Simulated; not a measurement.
# Minibands of MgI2/CdBr2 superlattices

How do the layer thicknesses change the gap of MgI2/CdBr2? The crystals are MgI2 1T layers and CdBr2 1T layers, on a common net of side 4.0 Å (-3.9 % and +0.0 % against typed lattice constants near PBE's). Layer spacings come from each crystal relaxed along the normal on that net, and the joins take the mean spacing. The stacks are then relaxed. The first steps treat the bulk crystals alone. r2SCAN has lattice constants of its own, so the true strain differs.

Calculated with an electronic-structure code; r2SCAN+D3(BJ) DFT, plane waves, PAW files, in the first sound run; inputs show where later runs differ.

### 1. Set-up

The structure is trigonal, space group P-3m1 (No. 164). The conventional cell has a = 4.000 Å, b = 4.000 Å, c = 6.880 Å, α = 90.00°, β = 90.00°, γ = 120.00°. Nearest to I lie 3 Mg at 2.84 Å. Nearest to Mg lie 6 I at 2.84 Å. Farther neighbours and most contacts between anions are not listed.

### 2. Relaxing along the normal, strain -0.0385, crystal MgI2 1T layers

The crystal is held to the common net and relaxed along the normal.

The input, input.yaml:

```yaml
crystal:
  lattice:
    - [4.0, 0.0, 0.0]
    - [-2.0, 3.4641016151, 0.0]
    - [0.0, 0.0, 6.88]
  atoms:
    - { symbol: I, position: [0.3333333333, 0.6666666667, 0.0] }
    - { symbol: Mg, position: [0.0, 0.0, 0.2412790698] }
    - { symbol: I, position: [0.6666666667, 0.3333333333, 0.4825581395] }
kpoints:
  mp_grid: { grid: [8, 8, 4] }
scf:
  occupations: { method: fixed }
  max_iter: 120
hamiltonian:
  xc: r2scan
  dispersion: d3bj
output: {}
relax:
  f_tol: 0.01
  max_steps: 40
  cell: { fix: [a, b, angles] }
```

Started as:

```console
> dft run input.yaml --threads 4 --pin off --max-ram 10240MiB --backend cpu --events-out ev --progress --plain --runs-dir out
```

Numbers of over 12 decimals in the logs are rounded to 6 here.

Log:

```text
Warning: the engine holds no damping parameters fitted to this dispersion correction and functional, so the run takes those fitted to r2scan beside the three-body term, which d3bj leaves out (hamiltonian.dispersion, under Limitations)
Engine: dft, x86_64-unknown-linux-gnu
Pseudopotentials: kind: paw
Pseudopotential: I, paw, valence charge 17, recommended cutoff 500 eV (meta_gga), I.paw
Pseudopotential: Mg, paw, valence charge 10, recommended cutoff 500 eV (meta_gga), Mg.paw
Functional definition: r2SCAN
  parameter k0 = 0.174
  parameter k1 = 0.065
  parameter a1 = 4.9479
  exchange = r2scan_x(k0 = k0, k1 = k1, a1 = a1)
  correlation = r2scan_c
Crystal: 3 atoms, lattice volume = 95.332 Å³
Basis set: ecut = 500 eV, 2431 PW (Γ), exchange–correlation on 120×120×216 points (64 copies of the dense FFT grid, shifted against one another)
Bands: 27, of which v1, the nominal top of the filled ones, is band 22 counted from 1 (21 counted from 0)
Symmetry: 12 space group operations
Space group: P-3m1 (ITA 164), of the structure as read, at distance tolerance 4.6e-5 Å
k-points: 35 of 256
Non-local potential: I, projectors of the file, l = 0: 2, l = 1: 2, l = 2: 2, l = 3: 2
Non-local potential: Mg, projectors of the file, l = 0: 3, l = 1: 2, l = 2: 1
PAW form: soft (Blöchl's): semilocal exchange-correlation on the pseudo side does not see the compensation charge
PAW frozen core: I, regenerated for the run's functional (the file was generated under x = pbe(κ = 0.804, μ = 0.219515), c = pbe(β = 0.066725))
PAW frozen core: Mg, regenerated for the run's functional (the file was generated under x = pbe(κ = 0.804, μ = 0.219515), c = pbe(β = 0.066725))
PAW one-centre angular grid: I, 590 points (default); XC on 160 Gauss nodes
PAW one-centre angular grid: Mg, 302 points (default); XC on 224 Gauss nodes
Initial density: superposition of atomic densities (neutral atoms: chi_scale 0, normalization atom), corrected by the library's trained network
Initial wavefunctions: pseudopotential atomic-orbital guess
Functional: x = r2scan, c = r2scan; τ floored in thin density (d = 2e-4 eV/Å³)
SCF iter   1: F=—  HF=-16986.435061 eV  |F-HF|=—  |Δ(HF+E_count)|=         —  Δρ=4.32e-3  dr2=1.32e-2  dr2_τ=3.18e-3  ethr=1.77e-3  ⟨swp⟩=5.0  Hψ=3623  notcnv=0  defer=92
preconditioner: auto → Resta (q_TF=auto, 2.398 Å⁻¹)  ε∞=2.8  [insulator: Δε(μ)=4.136 eV  Ē_g=11.220 eV  n_scr=22 (ndim 8)  ℏωp=15.2 eV  f_vac=0.088  ε∞_Penn≈2.8]
SCF iter   2: F=—  HF=-16986.480001 eV  |F-HF|=—  |Δ(HF+E_count)|=   4.49e-2  Δρ=2.02e-3  dr2=4.23e-3  dr2_τ=6.70e-5  ethr=2.99e-5  ⟨swp⟩=3.0  Hψ=2136  notcnv=0  defer=105
SCF iter   3: F=—  HF=-16986.480018 eV  |F-HF|=—  |Δ(HF+E_count)|=   1.71e-5  Δρ=5.53e-4  dr2=2.75e-4  dr2_τ=1.13e-5  ethr=9.62e-6  ⟨swp⟩=3.5  Hψ=1769  notcnv=0  defer=70
automatic band count: iteration 3 solves 26 bands in place of 27: the levels show a gap, and the empty bands left out lie too high to hold charge; the band table lists the bands solved (type scf.n_extra_bands for more)
SCF iter   4: F=—  HF=-16986.480093 eV  |F-HF|=—  |Δ(HF+E_count)|=   7.55e-5  Δρ=1.25e-4  dr2=1.39e-5  dr2_τ=3.36e-7  ethr=6.25e-7  ⟨swp⟩=2.8  Hψ=1612  notcnv=0  defer=70
SCF iter   5: F=—  HF=-16986.480097 eV  |F-HF|=—  |Δ(HF+E_count)|=   3.68e-6  Δρ=2.24e-5  dr2=5.89e-7  dr2_τ=1.86e-8  ethr=3.17e-8  ⟨swp⟩=2.7  Hψ=1505  notcnv=0  defer=70
SCF iter   6: F=-16986.480097 eV  HF=-16986.480097 eV  |F-HF|=3.15e-9  |Δ(HF+E_count)|=   1.17e-8  Δρ=6.31e-6  dr2=3.63e-8  dr2_τ=1.34e-9  ethr=2.27e-10  ⟨swp⟩=5.1  Hψ=3247  notcnv=0
SCF 1 converged in 6 iterations: F = -16986.480097 eV  dr2 = 3.63e-8
  greatest PAW one-centre occupation: 1.000 electrons in one spin orbital (limit 2), on the Mg atom at site 1 (counted from 0), in its partial waves of l = 0
relax step   1: F+E_penalty+E_count = -16986.48009700 eV  Δ(F+E_penalty+E_count) = +0.000e0 eV  max|allowed force component| = 3.365e-1 eV/Å  Δτ_max = 0.0000 Å  P = +3.090 GPa  Ω = 95.332 Å³  fix = [a, b, alpha, beta, gamma]  reactions: a +3.603, b +3.603 GPa  (6 SCF iters, dr2 threshold 1.00e-7 eV, accepted)
Crystal: 3 atoms, lattice volume = 95.988 Å³
Initial density: handed on by an earlier stage of this run
Initial wavefunctions: those handed on with the density
iter 1 solved again at ethr=2.88e-5 eV; its pass at ethr=3.10e-3 eV (dr2=1.27e-2 eV) is discarded
SCF iter   1: F=—  HF=-16986.423857 eV  |F-HF|=—  |Δ(HF+E_count)|=         —  Δρ=4.27e-3  dr2=1.43e-2  dr2_τ=1.41e-1  ethr=2.88e-5  ⟨swp⟩=2.1  Hψ=4455  notcnv=0  defer=70
automatic band count: iteration 1 solves 26 bands in place of 27: the levels show a gap, and the empty bands left out lie too high to hold charge; the band table lists the bands solved (type scf.n_extra_bands for more)
preconditioner: auto → Resta (q_TF=auto, 2.396 Å⁻¹)  ε∞=3.0  [insulator: Δε(μ)=3.945 eV  Ē_g=10.631 eV  n_scr=22 (ndim 8)  ℏωp=15.2 eV  f_vac=0.053  ε∞_Penn≈3.0]
SCF iter   2: F=—  HF=-16986.475340 eV  |F-HF|=—  |Δ(HF+E_count)|=   5.15e-2  Δρ=2.64e-3  dr2=4.07e-3  dr2_τ=4.39e-5  ethr=2.88e-5  ⟨swp⟩=4.3  Hψ=1921  notcnv=0  defer=70
SCF iter   3: F=—  HF=-16986.475654 eV  |F-HF|=—  |Δ(HF+E_count)|=   3.14e-4  Δρ=4.31e-4  dr2=3.48e-4  dr2_τ=5.95e-6  ethr=9.24e-6  ⟨swp⟩=2.1  Hψ=1189  notcnv=0  defer=70
SCF iter   4: F=—  HF=-16986.475698 eV  |F-HF|=—  |Δ(HF+E_count)|=   4.40e-5  Δρ=2.00e-4  dr2=3.36e-5  dr2_τ=4.30e-7  ethr=7.91e-7  ⟨swp⟩=2.0  Hψ=1222  notcnv=0  defer=70
SCF iter   5: F=—  HF=-16986.475708 eV  |F-HF|=—  |Δ(HF+E_count)|=   9.59e-6  Δρ=4.07e-5  dr2=1.80e-6  dr2_τ=5.54e-8  ethr=7.63e-8  ⟨swp⟩=2.0  Hψ=1190  notcnv=0  defer=68
SCF iter   6: F=-16986.475708 eV  HF=-16986.475708 eV  |F-HF|=7.86e-8  |Δ(HF+E_count)|=   3.80e-7  Δρ=9.76e-6  dr2=6.36e-8  dr2_τ=1.72e-9  ethr=6.82e-10  ⟨swp⟩=5.9  Hψ=3711  notcnv=0
SCF 2 converged in 6 iterations: F = -16986.475708 eV  dr2 = 6.36e-8
relax step   2: F+E_penalty+E_count = -16986.47570806 eV  Δ(F+E_penalty+E_count) = +4.389e-3 eV  max|allowed force component| = 3.805e-1 eV/Å  Δτ_max = 0.0995 Å  P = +1.081 GPa  Ω = 95.988 Å³  energy of the carried Pulay correction = -1.124e-4 eV  fix = [a, b, alpha, beta, gamma]  (6 SCF iters, dr2 threshold 3.00e-7 eV, rejected (line search))
Crystal: 3 atoms, lattice volume = 96.466 Å³
Basis set: ecut = 500 eV, 2443 PW (Γ), exchange–correlation on 120×120×216 points (64 copies of the dense FFT grid, shifted against one another)
iter 1 solved again at ethr=1.79e-5 eV; its pass at ethr=3.10e-3 eV (dr2=7.89e-3 eV) is discarded
SCF iter   1: F=—  HF=-16986.455012 eV  |F-HF|=—  |Δ(HF+E_count)|=         —  Δρ=2.93e-3  dr2=6.91e-3  dr2_τ=6.53e-2  ethr=1.79e-5  ⟨swp⟩=2.1  Hψ=4117  notcnv=0  defer=70
automatic band count: iteration 1 solves 26 bands in place of 27: the levels show a gap, and the empty bands left out lie too high to hold charge; the band table lists the bands solved (type scf.n_extra_bands for more)
preconditioner: auto → Resta (q_TF=auto, 2.394 Å⁻¹)  ε∞=3.0  [insulator: Δε(μ)=4.043 eV  Ē_g=10.729 eV  n_scr=22 (ndim 8)  ℏωp=15.1 eV  f_vac=0.086  ε∞_Penn≈3.0]
SCF iter   2: F=—  HF=-16986.499226 eV  |F-HF|=—  |Δ(HF+E_count)|=   4.42e-2  Δρ=1.75e-3  dr2=1.57e-3  dr2_τ=1.72e-5  ethr=1.57e-5  ⟨swp⟩=3.7  Hψ=1367  notcnv=0  defer=70
SCF iter   3: F=—  HF=-16986.499473 eV  |F-HF|=—  |Δ(HF+E_count)|=   2.47e-4  Δρ=3.54e-4  dr2=1.65e-4  dr2_τ=4.64e-6  ethr=3.57e-6  ⟨swp⟩=2.0  Hψ=1251  notcnv=0  defer=70
SCF iter   4: F=—  HF=-16986.499505 eV  |F-HF|=—  |Δ(HF+E_count)|=   3.14e-5  Δρ=1.13e-4  dr2=1.12e-5  dr2_τ=1.93e-7  ethr=3.75e-7  ⟨swp⟩=2.0  Hψ=1225  notcnv=0  defer=70
SCF iter   5: F=—  HF=-16986.499508 eV  |F-HF|=—  |Δ(HF+E_count)|=   3.69e-6  Δρ=2.81e-5  dr2=8.36e-7  dr2_τ=2.74e-8  ethr=2.55e-8  ⟨swp⟩=2.0  Hψ=1189  notcnv=0  defer=69
SCF iter   6: F=—  HF=-16986.499510 eV  |F-HF|=—  |Δ(HF+E_count)|=   1.10e-6  Δρ=5.91e-6  dr2=2.42e-8  dr2_τ=6.11e-10  ethr=1.90e-9  ⟨swp⟩=2.0  Hψ=1645  notcnv=0  defer=68
SCF iter   7: F=—  HF=-16986.499510 eV  |F-HF|=—  |Δ(HF+E_count)|=   3.45e-8  Δρ=1.79e-6  dr2=2.13e-9  dr2_τ=9.15e-11  ethr=5.49e-11  ⟨swp⟩=2.0  Hψ=1645  notcnv=0  defer=68
SCF iter   8: F=—  HF=-16986.499510 eV  |F-HF|=—  |Δ(HF+E_count)|=   2.02e-9  Δρ=3.16e-7  dr2=7.38e-11  dr2_τ=2.21e-12  ethr=4.85e-12  ⟨swp⟩=2.0  Hψ=1190  notcnv=0  defer=68
SCF iter   9: F=-16986.499510 eV  HF=-16986.499510 eV  |F-HF|=7.28e-12  |Δ(HF+E_count)|=  5.82e-11  Δρ=9.11e-8  dr2=4.99e-12  dr2_τ=8.40e-14  ethr=1.00e-12  ⟨swp⟩=7.0  Hψ=4534  notcnv=0
SCF 3 converged in 9 iterations: F = -16986.499510 eV  dr2 = 4.99e-12
relax step   3: F+E_penalty+E_count = -16986.49950961 eV  Δ(F+E_penalty+E_count) = -1.941e-2 eV  max|allowed force component| = 1.155e-2 eV/Å  Δτ_max = 0.0323 Å  P = +1.996 GPa  Ω = 96.466 Å³  energy of the carried Pulay correction = -1.939e-4 eV  fix = [a, b, alpha, beta, gamma]  reactions: a +2.827, b +2.827 GPa  (9 SCF iters, accepted)
[...]
relax step   4: F+E_penalty+E_count = -16986.50022385 eV  Δ(F+E_penalty+E_count) = -7.142e-4 eV  max|allowed force component| = 3.948e-3 eV/Å  Δτ_max = 0.0079 Å  P = +1.833 GPa  Ω = 97.226 Å³  energy of the carried Pulay correction = -3.226e-4 eV  fix = [a, b, alpha, beta, gamma]  reactions: a +2.724, b +2.724 GPa  (4 SCF iters, dr2 threshold 2.77e-7 eV, accepted)
[...]
relax step   5: F+E_penalty+E_count = -16986.50024474 eV  Δ(F+E_penalty+E_count) = -2.089e-5 eV  max|allowed force component| = 1.421e-3 eV/Å  Δτ_max = 0.0037 Å  P = +1.807 GPa  Ω = 97.462 Å³  energy of the carried Pulay correction = -3.624e-4 eV  fix = [a, b, alpha, beta, gamma]  reactions: a +2.708, b +2.708 GPa  (5 SCF iters, dr2 threshold 6.30e-9 eV, accepted)
Initial wavefunctions: pseudopotential atomic-orbital guess (no wavefunctions were taken with the density)
iter 1 solved again at ethr=5.17e-7 eV; its pass at ethr=3.10e-3 eV (dr2=2.28e-4 eV) is discarded
SCF iter   1: F=—  HF=-16986.500124 eV  |F-HF|=—  |Δ(HF+E_count)|=         —  Δρ=1.60e-4  dr2=5.41e-7  dr2_τ=3.58e-7  ethr=5.17e-7  ⟨swp⟩=3.7  Hψ=5969  notcnv=0  defer=105
preconditioner: auto → Resta (q_TF=auto, 2.390 Å⁻¹)  ε∞=2.8  [insulator: Δε(μ)=4.066 eV  Ē_g=11.092 eV  n_scr=22 (ndim 8)  ℏωp=15.0 eV  f_vac=0.091  ε∞_Penn≈2.8]
SCF iter   2: F=—  HF=-16986.500563 eV  |F-HF|=—  |Δ(HF+E_count)|=   4.39e-4  Δρ=8.08e-5  dr2=1.37e-7  dr2_τ=2.23e-6  ethr=1.23e-9  ⟨swp⟩=3.3  Hψ=1852  notcnv=0  defer=105
SCF iter   3: F=—  HF=-16986.500630 eV  |F-HF|=—  |Δ(HF+E_count)|=   6.73e-5  Δρ=7.74e-6  dr2=7.13e-9  dr2_τ=1.85e-8  ethr=3.11e-10  ⟨swp⟩=3.0  Hψ=1896  notcnv=0  defer=105
SCF iter   4: F=—  HF=-16986.500630 eV  |F-HF|=—  |Δ(HF+E_count)|=   5.80e-7  Δρ=9.46e-7  dr2=4.99e-10  dr2_τ=5.75e-11  ethr=1.62e-11  ⟨swp⟩=2.0  Hψ=1505  notcnv=0  defer=105
SCF iter   5: F=-16986.500630 eV  HF=-16986.500630 eV  |F-HF|=2.91e-11  |Δ(HF+E_count)|=   1.76e-9  Δρ=1.87e-7  dr2=2.94e-11  dr2_τ=1.55e-12  ethr=1.00e-12  ⟨swp⟩=5.1  Hψ=4752  notcnv=0
SCF 6 converged in 5 iterations: F = -16986.500630 eV  dr2 = 2.94e-11
relax step   6: F+E_penalty+E_count = -16986.50063049 eV  Δ(F+E_penalty+E_count) = -3.858e-4 eV  max|allowed force component| = 1.533e-3 eV/Å  Δτ_max = 0.0000 Å  P = +1.807 GPa  Ω = 97.462 Å³  fix = [a, b, alpha, beta, gamma]  reactions: a +2.708, b +2.708 GPa  stress off target by 5.57e-3 GPa on what of the cell is left free  SCF on the basis re-selected at this cell (its energy is not comparable with the rows above)  (5 SCF iters)
basis re-selected at this cell: Δ(F+E_penalty+E_count) = -3.858e-4 eV, ΔP = +0.001 GPa vs the last step (what re-selecting the basis moved, of the pressure what is left beyond the Pulay correction that the steps carried, after the strain that the cell walked since its last selection, with what the two solves' SCF thresholds leave and, on support functions, any second-order correction that the steps lacked; it is no m [...]
SCF converged after 5 iterations
Free energy (F): -16986.500630 eV
Harris-Foulkes:  -16986.500630 eV  (|F-HF|=2.91e-11)
Internal energy: -16986.500630 eV  (E = F + TS)
E sigma→0 (E₀):  -16986.500630 eV
Fermi energy:    5.365675 eV
--- Per-component energies (eV) ---
  E_band       = -1144.419138
  E_kinetic    = 454.854798
  E_local      = -5729.535294  (includes V_loc(G=0)·N_el)
  E_nonlocal   = -84.894861
  E_hartree    = 2708.622878
  E_xc         = -270.044458
  E_vxc        = -319.862995  (∫ρ·V_xc dr)
  E_paw        = -9975.016277  (= ΣΔE_a)
  E_vpaw       = -900.936412  (= ΣTr[D̂ρ^β])
  E_aug_tail   = -0.000066  (compensation charges beyond the density's cutoff)
  E_vtau       = 18.709977  (kinetic-family band-sum trace: ∫τ·v_τ [+ j·A + Jᵃ·Aᵃ] dr)
  E_ewald      = -4090.152340
  E_disp       = -0.454908  (pairwise vdW)
  E_core_change = 0.119898  (= ΣΔE_core)
  E_smearing   = -0.000000  (= −TS)
  E_closure    = 0.000000  (closes the sum)
  Σ components = -16986.500630   (vs F -16986.500630, Δ=0.00e0)
--- Forces (eV/Å), atoms counted from 1 ---
  atom   1  I     -0.00000000     0.00000000     0.00153345
  atom   2  Mg    -0.00000000     0.00000000     0.00000000
  atom   3  I     -0.00000000    -0.00000000    -0.00153345
  max |Σ_I F_I| component: 4.63e-18 eV/Å
--- Stress (GPa, compression-positive) ---
        2.708404       0.000000       0.000000
        0.000000       2.708404       0.000000
        0.000000       0.000000       0.005573
  P = ⅓ Tr σ = 1.8075 GPa (18.075 kbar)
--- Relaxed structure (5 steps of the walk, 4 accepted, 1 SCFs on fresh bases) ---
  F+E_penalty+E_count = -16986.50063049 eV   max|allowed force component| = 1.533e-3 eV/Å   (the final SCF, on the basis selected at the relaxed cell)
  cell:  # Å, volume = 97.4618 Å³
    - [4.000000, 0, 0]
    - [-2.000000, 3.464102, 0]
    - [0, 0, 7.033700]
  atoms:
    - { symbol: I, position: [0.333333, 0.666667, -0.00302628] }
    - { symbol: Mg, position: [0, 0, 0.241279] }
    - { symbol: I, position: [0.666667, 0.333333, 0.485584] }
```

The job ended after 6.4 s (4 threads of AMD EPYC 9R45, shared host; peak memory 0.73 GiB; 21 s of CPU time).

The steps of the relaxation:

```
step  energy less that of the first step (eV)  largest force component (eV/Å)  pressure (GPa)  volume (Å³)
   1                                   0.0000                          0.3365            3.09        95.33
   2                                   0.0044                          0.3805            1.08        95.99
   3                                  -0.0194                          0.0115            2.00        96.47
   4                                  -0.0201                          0.0039            1.83        97.23
   5                                  -0.0201                          0.0014            1.81        97.46
  6*                                  -0.0205                          0.0015            1.81        97.46
```

Relaxation steps marked * repeat the geometry before them on a plane-wave basis chosen anew for their cell, so energy and pressure can jump there. Relaxation step 2 was tried and not accepted.

Forces are held to the 12 operations that the run works with; a distortion that breaks them can't arise in this run.

```
conventional cell, symmetrised  before  after  change
                         a (Å)   4.000  4.000  -0.0 %
                         b (Å)   4.000  4.000  -0.0 %
                         c (Å)   6.880  7.034  +2.2 %
              volume (Å³/atom)   31.78  32.49  +2.2 %
```

The atoms that moved most (Å, as changes of fractional coordinates times the final cell):

```
atom     dx     dy      dz  length
  I1  0.000  0.000  -0.021   0.021
  I3  0.000  0.000   0.021   0.021
```

Final coordinates:

```xyz
3
Lattice="4.0000 0.0000 0.0000 -2.0000 3.4641 0.0000 0.0000 0.0000 7.0337" Properties=species:S:1:pos:R:3 pbc="T T T"
I     0.0000    2.3094   -0.0213
Mg    0.0000    0.0000    1.6971
I     2.0000    1.1547    3.4155
```

This step gave:

```yaml
free_energy: -16986.5006 eV
fermi_energy: 5.366 eV
pressure: 1.807 GPa
```

The relaxation ends with a largest force component of 0.0015 eV/Å.

### 3. Band edges, strain -0.0385, crystal MgI2 1T layers

This step: r2SCAN DFT, plane waves, PAW files.

The band edges of this cell are searched, off the mesh as well.

The input, input.yaml:

```yaml
crystal:
  lattice:
    - [4.0, 0.0, 0.0]
    - [-2.0, 3.4641016151, 0.0]
    - [0.0, 0.0, 7.0336998407]
  atoms:
    - { symbol: I, position: [0.3333333333, 0.6666666667, -0.0030262846] }
    - { symbol: Mg, position: [0.0, 0.0, 0.2412790698] }
    - { symbol: I, position: [0.6666666667, 0.3333333333, 0.4855844241] }
kpoints:
  mp_grid: { grid: [8, 8, 4] }
  band_path: { path: [VBM, CBM], npoints: 24 }
scf:
  occupations: { method: fixed }
  max_iter: 120
hamiltonian:
  xc: r2scan
output:
  eigenvalues: true
checkpoint:
  write: MgI2.run
  compress: false
  write_wavefunctions: false
```

Log:

```text
[...]
Crystal: 3 atoms, lattice volume = 97.462 Å³
Basis set: ecut = 500 eV, 2503 PW (Γ), exchange–correlation on 120×120×216 points (64 copies of the dense FFT grid, shifted against one another)
Bands: 27, of which v1, the nominal top of the filled ones, is band 22 counted from 1 (21 counted from 0)
Symmetry: 12 space group operations
[...]
k-points: 35 of 256
[...]
SCF iter   1: F=—  HF=-16986.005208 eV  |F-HF|=—  |Δ(HF+E_count)|=         —  Δρ=4.28e-3  dr2=1.28e-2  dr2_τ=2.94e-3  ethr=1.77e-3  ⟨swp⟩=5.0  Hψ=3640  notcnv=0  defer=90
[...]
SCF iter   6: F=-16986.045722 eV  HF=-16986.045722 eV  |F-HF|=9.82e-9  |Δ(HF+E_count)|=   7.10e-8  Δρ=7.23e-6  dr2=4.76e-8  dr2_τ=1.42e-9  ethr=2.27e-10  ⟨swp⟩=9.6  Hψ=4975  notcnv=0
SCF 1 converged in 6 iterations: F = -16986.045722 eV  dr2 = 4.76e-8
[...]
NSCF: frozen V_eff on 34 k-points
[...]
SCF converged after 6 iterations
Free energy (F): -16986.045722 eV
[...]
Internal energy: -16986.045722 eV  (E = F + TS)
E sigma→0 (E₀):  -16986.045722 eV
Fermi energy:    5.365719 eV
[...]
--- Band table (eV; the first three rows and the last of 35) ---
  k-point 0: bands = [... 18 lower, 4.9945, 4.9945, 5.3657, 5.3657, 10.0633, 11.0373, 12.9290, 12.9290, ... 1 higher]
  k-point 1: bands = [... 18 lower, 5.0317, 5.0317, 5.3260, 5.3260, 10.6592, 11.0958, 12.8416, 12.8416, ... 1 higher]
  k-point 2: bands = [... 18 lower, 5.0836, 5.0836, 5.2716, 5.2716, 11.1368, 11.1803, 12.7680, 12.7680, ... 1 higher]
  k-point 34: bands = [... 18 lower, 2.5956, 2.9986, 4.3911, 4.4603, 10.4641, 11.2996, 11.5419, 13.0795, ... 1 higher]
```

Wall time 3.8 s (4 threads); peak memory 0.66 GiB.

Numbers from this step:

```yaml
free_energy: -16986.0457 eV
gap_on_the_k_mesh: 4.066 eV
gap_on_path: 4.028 eV, by band count; negative where bands overlap
edge_places_on_path: 0, 0.9142 1/A along the path
```

The electronic bands at the labelled points (eV, zero at the Fermi level (highest filled level under fixed occupations); v1 is the highest filled band, c1 the lowest empty one):

```
  point     v4     v3     v2     v1    c1    c2    c3    c4
    VBM  -0.37  -0.37   0.00   0.00  4.70  5.67  7.56  7.56
halfway  -1.79  -0.92  -0.71  -0.29  5.14  6.24  7.02  7.93
    CBM  -1.77  -1.31  -1.11  -0.74  4.03  5.50  6.13  6.55
```

The searched edges give 4.03 eV, under the 4.07 eV of the mesh, which misses an edge.

(Continued in part 2 of 4.)

[Logs are printed without paths, hosts, clocks, repeated set-up lines and the standing remarks that a program may print on its own settings, such as how far it seeks lower states.]

[Hosts, paths, dates, database ids (printed as entryN), source tags and the programs' standing remarks are cut or masked in the printed files.]
